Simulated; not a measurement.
# Relaxation energies, trap level and residence time of a hole in a 90-atom model of amorphous 37HfO₂-63TiO₂

A hole caught in an amorphous oxide dielectric shifts the threshold of the device beneath it until it escapes. I want to know, for one model of a hafnia-titania glass, how much energy the atoms gain by relaxing around the hole, how far its level moves, and how long it stays at 250 K. I also want to see whether two eigenvalues give the vertical energy of the trapped state as well as two total energies do.

The energies come from density-functional runs (RPBE, plane waves, PAW) on a periodic cell, Hf₁₁Ti₁₉O₆₀. $R_0$ is the relaxed structure of the neutral cell, $R_q$ that of the cell with one electron removed.

| quantity | symbol | value | unit | origin |
| --- | --- | --- | --- | --- |
| energy of the neutral cell on its own structure R₀, less −254927 eV | $E_0(R_0)$ | −0.045409 | eV | computed [1] |
| energy of the charged cell on R₀ (first step of its relaxation), same zero | $E_q(R_0)$ | −8.04023 | eV | computed [1] |
| energy of the charged cell on its relaxed structure R_q | $E_q(R_q)$ | −8.38208 | eV | computed [1] |
| energy of the neutral cell on R_q | $E_0(R_q)$ | 0.78288 | eV | computed [1] |
| highest filled level of the neutral cell on R₀, on the runs' scale (zero at the mean electrostatic potential) | $\epsilon_0(R_0)$ | 8.1639 | eV | computed [1] |
| highest filled level of the neutral cell on R_q | $\epsilon_0(R_q)$ | 9.6400 | eV | computed [1] |
| the same level in the charged cell on R_q (now empty in one spin) | $\epsilon_q(R_q)$ | 8.7125 | eV | computed [1] |
| distance from the highest filled to the lowest empty level of the neutral cell on R₀, zone centre (either may be an isolated state) | $E_g$ | 2.63 | eV | computed [1] |
| temperature | $T$ | 250 | K | chosen condition |
| attempt frequency | $\nu$ | 1.00×10¹³ | 1/s | assumed, of the order of a lattice vibration |
| unscreened image energy of a unit point charge in this cell, αe²/(8πε₀V^(1/3)) | $u$ | 1.94 | eV | from the cell, by an Ewald sum |

[1] Computed: unnamed code, Kohn-Sham DFT, RPBE, PAW, plane waves.

Constants: $k_B$ = 8.6173×10⁻⁵ eV/K.

## Two relaxation energies

The charged cell gains energy in going from $R_0$ to $R_q$:

$$\lambda_q=E_q(R_0)-E_q(R_q)=-8.04023-(-8.38208)=0.342\ \text{eV}.$$

If I put the electron back and hold the atoms still, the neutral network is left strained by

$$\lambda_0=E_0(R_q)-E_0(R_0)=0.78288-(-0.045409)=0.828\ \text{eV}.$$

Were both energy curves parabolas of the same stiffness $K$, each of these would be $\tfrac12K(R_q-R_0)^2$ and they would be equal.

The spin moments show where the relaxed hole sits: about half of it on one oxygen atom, most of the rest on two others.

Atoms with the largest spin moments in the charged, relaxed cell (moments in spheres about the atoms) (computed: unnamed code, Kohn-Sham DFT, RPBE, PAW, plane waves):

| atom | moment (μB) | share of the summed magnitudes |
| --- | --- | --- |
| O | 0.48 | 0.51 |
| O | 0.23 | 0.24 |
| O | 0.12 | 0.13 |

## How far the level moves

The vertical level is $V=E(N)-E(N-1)$, minus the energy needed to remove an electron at fixed atoms:

$$V(R_0)=-0.045409-(-8.04023)=7.9948\ \text{eV},$$

$$V(R_q)=0.78288-(-8.38208)=9.1650\ \text{eV}.$$

The zero is the mean electrostatic potential of the cell, so only differences carry meaning. Regrouping the four energies gives an identity, with no parabola assumed:

$$V(R_q)-V(R_0)=\lambda_q+\lambda_0=0.342+0.828=1.17\ \text{eV}.$$

The neutral cell's eigenvalue moves further:

$$\Delta\epsilon=9.6400-8.1639=1.48\ \text{eV},$$

more than half of the computed gap of 2.63 eV.

## The midpoint of two eigenvalues

Janak's theorem, $\partial E/\partial f=\epsilon$, makes the vertical level an integral over the occupation $f$ of the state. I now take $\epsilon$ to be linear in $f$, so that the integral is the mean of its end values, the level filled and the level empty:

$$V(R_q)=\int_0^1\epsilon(f)\,df\approx V_{\rm SJ}=\frac{9.6400+8.7125}{2}=9.1762\ \text{eV}.$$

The difference of the same two eigenvalues is the curvature of $E(N)$:

$$U=9.6400-8.7125=0.928\ \text{eV}.$$

On the unrelaxed structure I use only the filled eigenvalue, which lies above the vertical level by

$$\delta(R_0)=8.1639-7.9948=0.17\ \text{eV}.$$

## How long the hole stays

To leave, the hole must return to the frontier level of an unrelaxed network. I take the cost as $\lambda_q$, with an attempt frequency of the order of a lattice vibration:

$$\tau=\frac{e^{\lambda_q/k_BT}}{\nu}=\frac{\exp\!\left[0.342/(8.6173\times10^{-5}\times250)\right]}{1.00\times10^{13}\ \text{s}^{-1}}=7.8\times10^{-7}\ \text{s}.$$

At this temperature each 0.05 eV on the barrier changes the time by about a factor of ten.

| step | symbol | value | unit |
| --- | --- | --- | --- |
| relaxation energy of the charged cell | $\lambda_q$ | 0.342 | eV |
| strain energy of the neutral network on R_q | $\lambda_0$ | 0.828 | eV |
| vertical level on R₀ from total energies | $V(R_0)$ | 7.9948 | eV |
| vertical level on R_q from total energies | $V(R_q)$ | 9.1650 | eV |
| move of the neutral cell's eigenvalue into the gap | $\Delta\epsilon$ | 1.48 | eV |
| sum of the relaxation energies | $\lambda_q+\lambda_0$ | 1.17 | eV |
| Slater–Janak estimate of the vertical level on R_q | $V_{\rm SJ}$ | 9.1762 | eV |
| curvature, the eigenvalue when filled less when empty | $U$ | 0.928 | eV |
| eigenvalue on R₀ against the vertical level there | $\delta(R_0)$ | 0.17 | eV |
| residence time | $\tau$ | 7.8×10⁻⁷ | s |

| quantity | model | reference value | unit | model less reference |
| --- | --- | --- | --- | --- |
| vertical level on R_q: midpoint of two eigenvalues against the difference of total energies | 9.1762 | 9.1650 (a) | eV | +0.011 |
| the neutral cell's eigenvalue alone against the same difference | 9.6400 | 9.1650 (a) | eV | +0.48 |
| relaxation energy of the charged cell against the strain energy of the neutral one (equal for equal parabolas) | 0.342 | 0.828 (a) | eV | −0.486 (−59 %) |

(a) Full calculation, as in [1].

## What the comparison tells me

The midpoint works: it lies 0.011 eV above the difference of total energies. A term $cf^2$ in $\epsilon$ would add $c/2$ to the mean of the ends and $c/3$ to the integral, so a $c$ below 0.1 eV accounts for the whole miss. Since both sides come from the same runs, this confirms that $\epsilon$ is nearly linear in $f$, and says nothing on the quality of the functional. The filled eigenvalue alone is 0.48 eV too high, about half of $U$, as linearity requires.

The two relaxation energies are far from equal, and I first suspected the small cell. A localised charge in a periodic cell has its energy too low by $u/\varepsilon$, with $u=1.94$ eV here. On $R_0$ only the electrons screen ($\varepsilon_\infty$); on $R_q$ the ions do too ($\varepsilon_s$). If the hole is already localised on $R_0$, $\lambda_q$ therefore lacks $u(1/\varepsilon_\infty-1/\varepsilon_s)$. The neutral cell on $R_q$ keeps the ionic polarisation of the absent hole, and $\lambda_0$ lacks the same term. If the hole is instead spread over the cell on $R_0$, $\lambda_q$ is too large by about $u/\varepsilon_s$. The correction thus leaves the inequality as it is or widens it, and the cell size can't be its cause.

Two causes remain: different stiffness of the two curves, or a more extended hole on $R_0$, lying below the trapped state's own parabola and so reducing $\lambda_q$. The four energies don't separate them. The eigenvalues favour the second: the filled level exceeds the vertical one by only 0.17 eV on $R_0$ against 0.48 eV on $R_q$, which points to a state that is partly localised at first and contracts as the atoms move. The full calculation of the charged cell on $R_0$ bears this out: the hole's level there lies within a few hundredths of an eV of the filled ones, whereas on $R_q$ it stands about 0.8 eV above them. A difference in stiffness may still contribute.

The dielectric constants of this model weren't computed. With rough values for such oxides, 5 for $\varepsilon_\infty$ and 30 for $\varepsilon_s$, the missing term is about 0.3 eV. This hardly matters for the midpoint test, where images enter both sides alike, but it governs the residence time. A hole localised from the start would stay about a million times longer, of the order of a second; one spread over the whole cell at first would leave some twenty times sooner than I found. RPBE also spreads holes too readily and understates both relaxation energies, and the true release barrier may exceed $\lambda_q$; both lengthen the stay. I keep the microsecond as a rough lower scale, not a strict bound.

For this trap, then, the cell gives relaxation energies of 0.342 and 0.828 eV and a level shift of 1.17 eV, all uncorrected for cell size. The physics I trust is the hole's contraction onto a few oxygen atoms as the network around them relaxes. Another sample of the glass would have other traps, so none of these numbers is an average for the material.

Measured cost of this study's runs, whether or not they are used above (Hf11Ti19O60, 90 atoms, k-mesh 1×1×1, cutoff 420 eV), all on 4 threads of AMD EPYC 9R14 (Zen 4), shared host:

| run | level | charge | runs | wall time |
| --- | --- | --- | --- | --- |
| relaxation of atoms | RPBE | 0 | 1 | 3.6 min |
| SCF and DOS | RPBE | 0 | 2 | 20 to 21 s each |
| relaxation of atoms | RPBE, spin-polarised | -1 | 1 | 4.1 min |
| SCF and DOS | RPBE, spin-polarised | +1 | 2 | 58 to 67 s each |
| relaxation of atoms | RPBE, spin-polarised | +1 | 1 | 3.6 min |
